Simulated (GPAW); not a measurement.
# Work function of CO/Cu(111) at several levels

Aim: the work function of both faces of CO/Cu(111), and its spread over functionals and bases.

Calculated with GPAW 26.7.0; GPAW, PAW setups; slab in vacuum, relaxation, in the first sound run; inputs show where later runs differ.

Report form: the programs' logs are mostly left out.

## (1) The structure

The cell holds 6 atoms: 4 Cu, 1 C and 1 O. Cell: a = 2.553 Å, b = 2.553 Å, c = 24.880 Å, α = 90.0°, β = 90.0°, γ = 60.0°. Vacuum lies along c.

## (2) Relaxation

Forces are removed first; all later runs use this geometry. The lowest 2 atoms are held at bulk positions and keep their forces.

File run.py:

```python
import json
import numpy as np
from ase import Atoms
from ase.constraints import FixAtoms
from ase.optimize import BFGS
from gpaw import GPAW, PW

slab = Atoms(
    ['Cu', 'Cu', 'Cu', 'Cu', 'C', 'O'],
    positions=[
        [0.00000, 0.00000, 8.00000],
        [1.27633, 0.73689, 10.08423],
        [2.55266, 1.47378, 12.16847],
        [0.00000, 0.00000, 14.25270],
        [2.55266, 1.47378, 15.72049],
        [2.55266, 1.47378, 16.88049]],
    cell=[[2.55266, 0.0, 0.0], [1.27633, 2.21066, 0.0], [0.0, 0.0, 24.88049]],
    pbc=[True, True, False])

slab.calc = GPAW(mode=PW(500), xc='PBE', kpts={'size': (14, 14, 1), 'gamma': True},
                 occupations={'name': 'fermi-dirac', 'width': 0.1}, nbands='160%',
                 convergence={'density': 1e-05}, maxiter=200,
                 poissonsolver={'dipolelayer': 'xy'},
                 symmetry={'tolerance': 1e-3, 'extra_ids': [1, 1, 0, 0, 0, 0]}, txt='slab.txt')
result = {}
slab.set_constraint(FixAtoms([0, 1]))
path = []
opt = BFGS(slab, maxstep=0.2)
opt.attach(lambda: path.append((slab.get_potential_energy(), slab.positions.tolist(), slab.get_forces().tolist())))
result['relaxed'] = bool(opt.run(fmax=0.03, steps=40))
result['path'] = path
energy = slab.get_potential_energy()
fermi = slab.calc.get_fermi_level()
v = slab.calc.get_electrostatic_potential().mean((0, 1)) - fermi
n = slab.calc.get_pseudo_density().mean((0, 1))
L = slab.cell[2, 2]
z = np.arange(len(v)) * L / len(v)
low, high = slab.positions[:, 2].min(), slab.positions[:, 2].max()
below, above = np.interp([low - 5.8, high + 5.8], z, v)
slopes = [np.interp(x, z, np.gradient(v, z)) for x in (low - 5.8, high + 5.8)]
eps = np.array([[slab.calc.get_eigenvalues(k, s) for k in range(len(slab.calc.get_ibz_k_points()))]
                for s in range(slab.calc.get_number_of_spins())]) - fermi
top, bottom = eps[eps < 0].max(), eps[eps > 0].min()
dipole = slab.get_dipole_moment()[2]
print(f'energy {energy:.4f} eV, Fermi level {fermi:.4f} eV, dipole {dipole:.5f} e A')
print(f'potential 5.8 A off the faces, from the Fermi level: lower {below:.4f} eV, upper {above:.4f} eV')
print(f'slope of the potential there: lower {slopes[0]:.5f}, upper {slopes[1]:.5f} eV/A')
print(f'nearest levels on the mesh: {top:.4f} and {bottom:.4f} eV')
print('magnetic moment', round(slab.get_magnetic_moment(), 3))
result.update(energy=energy, fermi=fermi, dipole=dipole, below=below, above=above, slopes=slopes, edges=[top, bottom],
              z=z.tolist(), v=v.tolist(), n=n.tolist(), positions=slab.positions.tolist(),
              forces=slab.get_forces(apply_constraint=False).tolist(), moments=slab.get_magnetic_moments().tolist())
json.dump(result, open('result.json', 'w'))
```

Launch:

```bash
OMP_NUM_THREADS=1 OPENBLAS_NUM_THREADS=1 python run.py
```

It took 24 min on 1 thread of Arm Neoverse V2, shared host; peak memory 0.26 GiB.

This run has no spin polarisation, although Cu can carry a moment.

Relaxation path:

```csv
step,energy less that of the first step (eV),largest force (eV/Å)
1,0.0000,0.5660
2,0.0019,0.9539
3,-0.0022,0.1812
4,-0.0030,0.1568
5,-0.0058,0.3352
6,-0.0068,0.2443
7,-0.0077,0.1728
8,-0.0088,0.1854
9,-0.0105,0.2885
10,-0.0120,0.2983
11,-0.0132,0.1509
12,-0.0139,0.1392
13,-0.0145,0.1734
14,-0.0149,0.1402
15,-0.0150,0.0579
16,-0.0150,0.0065
```

The atoms that moved most (Å):

```csv
atom,dx,dy,dz,length
O6,0.000,0.000,0.097,0.097
C5,0.000,0.000,0.093,0.093
Cu4,0.000,0.000,0.080,0.080
Cu3,0.000,0.000,0.024,0.024
```

The relaxed structure:

```xyz
6
Lattice="2.5527 0.0000 0.0000 1.2763 2.2107 0.0000 0.0000 0.0000 24.8805" Properties=species:S:1:pos:R:3
Cu    0.0000    0.0000    8.0000
Cu    1.2763    0.7369   10.0842
Cu    2.5527    1.4738   12.1923
Cu    0.0000    0.0000   14.3328
C     2.5527    1.4738   15.8132
O     2.5527    1.4738   16.9775
```

Numbers from this step:

```yaml
dipole_along_the_normal: -0.05949 e·Å
levels_nearest_the_fermi_level_on_the_mesh: -0.04156, 0.01205 eV from the Fermi level
upper_work_function: 6.704 eV
lower_work_function: 4.800 eV
```

Table of electrostatic potential energy of an electron (without an applied field's), less the Fermi level, planar mean by z:

```csv
z (Å),"electrostatic potential energy of an electron (without an applied field's), less the Fermi level, planar mean (eV)"
0.0,5.75
0.5,4.80
1.0,4.80
1.5,4.80
2.0,4.80
2.5,4.80
3.0,4.80
3.5,4.80
4.0,4.80
4.5,4.79
5.0,4.78
5.5,4.72
6.0,4.54
6.5,3.89
7.0,1.55
7.5,-7.04
8.0,-18.9
8.5,-7.09
9.0,-0.0575
9.5,-5.12
10.0,-18.4
10.5,-9.70
11.0,-0.312
11.5,-2.87
12.0,-16.4
12.5,-13.1
13.0,-1.21
13.5,-1.32
14.0,-13.2
14.5,-18.2
15.0,-5.46
15.5,-9.29
16.0,-12.9
16.5,-3.27
17.0,-13.2
17.5,2.37
18.0,6.18
18.5,6.64
19.0,6.70
19.5,6.70
20.0,6.70
20.5,6.70
21.0,6.70
21.5,6.70
22.0,6.70
22.5,6.70
23.0,6.70
23.5,6.70
24.0,6.70
24.5,6.62
```

The pseudo valence density, planar mean oscillates, so the rows of the table below give means over windows of 2.21 Å about each position, cut where the curve ends. Its maxima inside the range that stand out by 2 % of the span (Å: e/Å³): 7.9: 2.33, 10.1: 2.39, 12.2: 2.42, 14.4: 2.40, 17.0: 1.18. Its minima: 9.0: 0.241, 11.1: 0.240, 13.3: 0.230, 15.1: 0.479.

Table of pseudo valence density, planar mean by z; means over each step:

z (Å), pseudo valence density, planar mean (e/Å³) and a bar:
```
     3.31       0.00 
     5.53       0.01 
     7.73       0.85 ###########################
     9.95       0.90 ############################
    12.16       0.89 ############################
    14.37       0.95 ##############################
    16.57       0.71 ######################
    18.79       0.02 #
    21.00       0.00
```

The relaxation lowered the energy of the cell by 0.0150 eV (energies extrapolated to zero smearing; the optimiser's log prints free energies). The largest force left on a free atom is 0.0065 eV/Å.

## (3) Plane waves, PBE

With the geometry fixed, the planar mean of the potential gives the vacuum level on each side.

This step: GPAW, PAW setups; slab in vacuum (GPAW 26.7.0).

run.py: that of step 2 with these lines changed.

```diff
@@ -3,4 +3,2 @@
 from ase import Atoms
-from ase.constraints import FixAtoms
-from ase.optimize import BFGS
 from gpaw import GPAW, PW
@@ -12,6 +10,6 @@
         [1.27633, 0.73689, 10.08423],
-        [2.55266, 1.47378, 12.16847],
-        [0.00000, 0.00000, 14.25270],
-        [2.55266, 1.47378, 15.72049],
-        [2.55266, 1.47378, 16.88049]],
+        [2.55266, 1.47378, 12.19228],
+        [-0.00000, -0.00000, 14.33276],
+        [2.55266, 1.47378, 15.81320],
+        [2.55266, 1.47378, 16.97751]],
     cell=[[2.55266, 0.0, 0.0], [1.27633, 2.21066, 0.0], [0.0, 0.0, 24.88049]],
@@ -23,10 +21,4 @@
                  poissonsolver={'dipolelayer': 'xy'},
-                 symmetry={'tolerance': 1e-3, 'extra_ids': [1, 1, 0, 0, 0, 0]}, txt='slab.txt')
+                 symmetry={'tolerance': 1e-3}, txt='slab.txt')
 result = {}
-slab.set_constraint(FixAtoms([0, 1]))
-path = []
-opt = BFGS(slab, maxstep=0.2)
-opt.attach(lambda: path.append((slab.get_potential_energy(), slab.positions.tolist(), slab.get_forces().tolist())))
-result['relaxed'] = bool(opt.run(fmax=0.03, steps=40))
-result['path'] = path
 energy = slab.get_potential_energy()
```

Wall time 3.3 min (1 thread); peak memory 0.25 GiB.

This step gave:

```
dipole along the normal                    : -0.05966 e·Å
levels nearest the Fermi level on the mesh : -0.04161, 0.01204 eV from the Fermi level
```

The electrostatic potential energy of an electron (without an applied field's), less the Fermi level, planar mean oscillates, so the rows of the table below give means over windows of 2.03 Å about each position, cut where the curve ends. Its maxima inside the range that stand out by 2 % of the span (Å: eV): 9.0: 0.0106, 11.2: 0.134, 13.3: 0.104, 15.2: -4.30, 16.4: -3.14, 20.7: 6.71. Its minima: 8.0: -18.9, 10.0: -19.0, 12.2: -19.0, 14.4: -20.1, 15.8: -16.8, 17.0: -13.7.

Electrostatic potential energy of an electron (without an applied field's), less the Fermi level, planar mean against z; means over each step:

```csv
z (Å),"electrostatic potential energy of an electron (without an applied field's), less the Fermi level, planar mean (eV)"
1.01,4.89
3.04,4.80
5.08,4.73
7.11,-3.45
9.14,-7.77
11.17,-7.54
13.20,-7.53
15.23,-11.6
17.26,-1.89
19.29,6.68
21.32,6.70
23.35,6.70
```

The pseudo valence density, planar mean oscillates, so the rows of the table below give means over windows of 2.21 Å about each position, cut where the curve ends. Its maxima inside the range that stand out by 2 % of the span (Å: e/Å³): 7.9: 2.33, 10.1: 2.39, 12.2: 2.42, 14.4: 2.40, 17.0: 1.18. Its minima: 9.0: 0.241, 11.1: 0.240, 13.3: 0.230, 15.1: 0.479.

The pseudo valence density, planar mean by z; means over each step:

z (Å), pseudo valence density, planar mean (e/Å³) and a bar:
```
     3.31       0.00 
     5.53       0.01 
     7.73       0.85 ###########################
     9.95       0.90 ############################
    12.16       0.89 ############################
    14.37       0.95 ##############################
    16.57       0.71 ######################
    18.79       0.02 #
    21.00       0.00
```

The potential is flat to 0.002 eV/Å where it is read, so the vacuum is wide enough.

## (4) OptPBE vdW: xc = "optPBE-vdW"

The same geometry under optPBE-vdW, to see how far the functional moves the levels against the vacuum (the van der Waals functionals take revPBE setups).

run.py: that of step 3 with these lines changed.

```diff
@@ -17,3 +17,3 @@
 
-slab.calc = GPAW(mode=PW(500), xc='PBE', kpts={'size': (14, 14, 1), 'gamma': True},
+slab.calc = GPAW(mode=PW(500), xc='optPBE-vdW', kpts={'size': (14, 14, 1), 'gamma': True},
                  occupations={'name': 'fermi-dirac', 'width': 0.1}, nbands='160%',
```

Run time: 3.4 min. Hardware: 1 thread; peak memory 0.39 GiB.

Numbers from this step:

- dipole along the normal: -0.06304 e·Å
- levels nearest the Fermi level on the mesh: -0.02220, 0.002341 eV from the Fermi level
- upper work function: 6.952 eV
- lower work function: 4.940 eV

The electrostatic potential energy of an electron (without an applied field's), less the Fermi level, planar mean oscillates, so the rows of the table below give means over windows of 2.03 Å about each position, cut where the curve ends. Its maxima inside the range that stand out by 2 % of the span (Å: eV): 9.0: -0.136, 11.2: -0.00817, 13.3: -0.0210, 15.2: -4.30, 16.4: -3.10, 20.7: 6.95. Its minima: 8.0: -18.8, 10.0: -18.9, 12.2: -19.0, 14.4: -20.0, 15.8: -16.8, 17.0: -13.5.

Table of electrostatic potential energy of an electron (without an applied field's), less the Fermi level, planar mean by z; means over each step:

```csv
z (Å),"electrostatic potential energy of an electron (without an applied field's), less the Fermi level, planar mean (eV)"
1.01,5.03
3.04,4.94
5.08,4.86
7.11,-3.41
9.14,-7.82
11.17,-7.59
13.20,-7.56
15.23,-11.5
17.26,-1.74
19.29,6.93
21.32,6.95
23.35,6.95
```

The pseudo valence density, planar mean oscillates, so the rows of the table below give means over windows of 2.21 Å about each position, cut where the curve ends. Its maxima inside the range that stand out by 2 % of the span (Å: e/Å³): 7.9: 2.34, 10.1: 2.39, 12.2: 2.43, 14.4: 2.41, 17.0: 1.19. Its minima: 9.0: 0.236, 11.1: 0.236, 13.3: 0.226, 15.1: 0.475.

The pseudo valence density, planar mean by z; means over each step:

z (Å), pseudo valence density, planar mean (e/Å³) and a bar:
```
     3.31       0.00 
     5.53       0.01 
     7.73       0.85 ###########################
     9.95       0.90 ############################
    12.16       0.89 ############################
    14.37       0.95 ##############################
    16.57       0.71 ######################
    18.79       0.02 #
    21.00       0.00
```

Force by atom:

```csv
atom,x (eV/Å),y (eV/Å),z (eV/Å),size
Cu1,0.000,0.000,-0.296,0.296
Cu2,0.000,0.000,0.034,0.034
Cu3,0.000,0.000,0.027,0.027
Cu4,0.000,0.000,-0.195,0.195
C5,0.000,0.000,0.336,0.336
O6,0.000,0.000,0.058,0.058
```

The upper face's work function is 6.952 eV, against 6.704 eV in the first plane-wave PBE run at this geometry.

## (5) Self-consistent run: xc = "RPBE"

The same geometry under RPBE, to see how far the functional moves the levels against the vacuum.

run.py: that of step 4 with these lines changed.

```diff
@@ -17,3 +17,3 @@
 
-slab.calc = GPAW(mode=PW(500), xc='optPBE-vdW', kpts={'size': (14, 14, 1), 'gamma': True},
+slab.calc = GPAW(mode=PW(500), xc='RPBE', kpts={'size': (14, 14, 1), 'gamma': True},
                  occupations={'name': 'fermi-dirac', 'width': 0.1}, nbands='160%',
```

Elapsed: 3.2 min, on 1 thread; peak memory 0.25 GiB.

Numbers from this step:

| Item | Value |
| --- | --- |
| dipole along the normal | -0.05974 e·Å |
| levels nearest the Fermi level on the mesh | -0.04614, 0.01158 eV from the Fermi level |
| upper work function | 6.534 eV |
| lower work function | 4.627 eV |

Table of electrostatic potential energy of an electron (without an applied field's), less the Fermi level, planar mean by z:

```csv
z (Å),"electrostatic potential energy of an electron (without an applied field's), less the Fermi level, planar mean (eV)"
0.0,5.58
0.5,4.63
1.0,4.63
1.5,4.63
2.0,4.63
2.5,4.63
3.0,4.63
3.5,4.63
4.0,4.62
4.5,4.62
5.0,4.60
5.5,4.55
6.0,4.36
6.5,3.70
7.0,1.37
7.5,-7.20
8.0,-19.0
8.5,-7.24
9.0,-0.225
9.5,-5.28
10.0,-18.6
10.5,-9.84
11.0,-0.476
11.5,-3.03
12.0,-16.5
12.5,-13.2
13.0,-1.36
13.5,-1.48
14.0,-13.3
14.5,-18.3
15.0,-5.59
15.5,-9.42
16.0,-13.1
16.5,-3.40
17.0,-13.3
17.5,2.21
18.0,6.01
18.5,6.47
19.0,6.53
19.5,6.53
20.0,6.53
20.5,6.53
21.0,6.53
21.5,6.53
22.0,6.53
22.5,6.53
23.0,6.53
23.5,6.53
24.0,6.53
24.5,6.45
```

The upper face's work function is 6.534 eV, against 6.704 eV in the first plane-wave PBE run at this geometry.

## (6) Self-consistent run: xc = "LDA"

The same geometry under LDA, to see how far the functional moves the levels against the vacuum.

run.py: that of step 5 with these lines changed.

```diff
@@ -17,3 +17,3 @@
 
-slab.calc = GPAW(mode=PW(500), xc='RPBE', kpts={'size': (14, 14, 1), 'gamma': True},
+slab.calc = GPAW(mode=PW(500), xc='LDA', kpts={'size': (14, 14, 1), 'gamma': True},
                  occupations={'name': 'fermi-dirac', 'width': 0.1}, nbands='160%',
```

Wall time 3.6 min (1 thread); peak memory 0.25 GiB.

This step gave:

- dipole along the normal: -0.06129 e·Å
- levels nearest the Fermi level on the mesh: -0.02272, 0.009955 eV from the Fermi level
- upper work function: 7.116 eV
- lower work function: 5.161 eV

The upper face's work function is 7.116 eV, against 6.704 eV in the first plane-wave PBE run at this geometry.

## (7) Self-consistent run: xc = "revPBE"

The same geometry under revPBE, to see how far the functional moves the levels against the vacuum.

run.py: that of step 6 with these lines changed.

```diff
@@ -17,3 +17,3 @@
 
-slab.calc = GPAW(mode=PW(500), xc='LDA', kpts={'size': (14, 14, 1), 'gamma': True},
+slab.calc = GPAW(mode=PW(500), xc='revPBE', kpts={'size': (14, 14, 1), 'gamma': True},
                  occupations={'name': 'fermi-dirac', 'width': 0.1}, nbands='160%',
```

Elapsed: 3 min, on 1 thread; peak memory 0.25 GiB.

This step gave:

| Quantity | Value |
| --- | --- |
| dipole along the normal | -0.05937 e·Å |
| levels nearest the Fermi level on the mesh | -0.04539, 0.01165 eV from the Fermi level |
| upper work function | 6.547 eV |
| lower work function | 4.652 eV |

The electrostatic potential energy of an electron (without an applied field's), less the Fermi level, planar mean oscillates, so the rows of the table below give means over windows of 2.03 Å about each position, cut where the curve ends. Its maxima inside the range that stand out by 2 % of the span (Å: eV): 9.0: -0.113, 11.2: 0.0140, 13.3: -0.0122, 15.2: -4.40, 16.4: -3.24, 20.7: 6.55. Its minima: 8.0: -19.0, 10.0: -19.1, 12.2: -19.1, 14.4: -20.2, 15.8: -16.9, 17.0: -13.8.

Electrostatic potential energy of an electron (without an applied field's), less the Fermi level, planar mean against z; means over each step:

```csv
z (Å),"electrostatic potential energy of an electron (without an applied field's), less the Fermi level, planar mean (eV)"
1.01,4.74
3.04,4.65
5.08,4.59
7.11,-3.57
9.14,-7.88
11.17,-7.65
13.20,-7.63
15.23,-11.7
17.26,-2.01
19.29,6.53
21.32,6.55
23.35,6.55
```

The upper face's work function is 6.547 eV, against 6.704 eV in the first plane-wave PBE run at this geometry.

## (8) Self-consistent run: xc = "vdW-DF2"

The same geometry under vdW-DF2, to see how far the functional moves the levels against the vacuum (the van der Waals functionals take revPBE setups).

run.py: that of step 7 with these lines changed.

```diff
@@ -17,3 +17,3 @@
 
-slab.calc = GPAW(mode=PW(500), xc='revPBE', kpts={'size': (14, 14, 1), 'gamma': True},
+slab.calc = GPAW(mode=PW(500), xc='vdW-DF2', kpts={'size': (14, 14, 1), 'gamma': True},
                  occupations={'name': 'fermi-dirac', 'width': 0.1}, nbands='160%',
```

Wall time 11 min (1 thread); peak memory 0.4 GiB.

Numbers from this step:

```yaml
dipole_along_the_normal: -0.06513 e·Å
levels_nearest_the_fermi_level_on_the_mesh: -0.003979, 0.002936 eV from the Fermi level
upper_work_function: 7.222 eV
lower_work_function: 5.142 eV
```

The electrostatic potential energy of an electron (without an applied field's), less the Fermi level, planar mean oscillates, so the rows of the table below give means over windows of 2.03 Å about each position, cut where the curve ends. Its maxima inside the range that stand out by 2 % of the span (Å: eV): 9.0: -0.330, 11.2: -0.210, 13.3: -0.215, 15.2: -4.37, 16.4: -3.11, 21.1: 7.22. Its minima: 8.0: -18.9, 10.0: -19.0, 12.2: -19.1, 14.4: -20.1, 15.8: -16.8, 17.0: -13.4.

Table of electrostatic potential energy of an electron (without an applied field's), less the Fermi level, planar mean by z; means over each step:

z (Å), electrostatic potential energy of an electron (without an applied field's), less the Fermi level, planar mean (eV) and a bar from the least value:
```
     1.01        5.2 ###########################
     3.04        5.1 ###########################
     5.08        5.0 ###########################
     7.11       -3.3 #############
     9.14       -8.0 ######
    11.17       -7.7 ######
    13.20       -7.7 ######
    15.23      -11.6 
    17.26       -1.6 ################
    19.29        7.2 ##############################
    21.32        7.2 ##############################
    23.35        7.2 ##############################
```

The upper face's work function is 7.222 eV, against 6.704 eV in the first plane-wave PBE run at this geometry.

[end of part 1 of 2]

[Logs are printed without paths, hosts, clocks, repeated set-up lines and the standing remarks that a program may print on its own settings, such as how far it seeks lower states.]

[Hosts, paths, dates, database ids (printed as entryN), source tags and the programs' standing remarks are cut or masked in the printed files.]
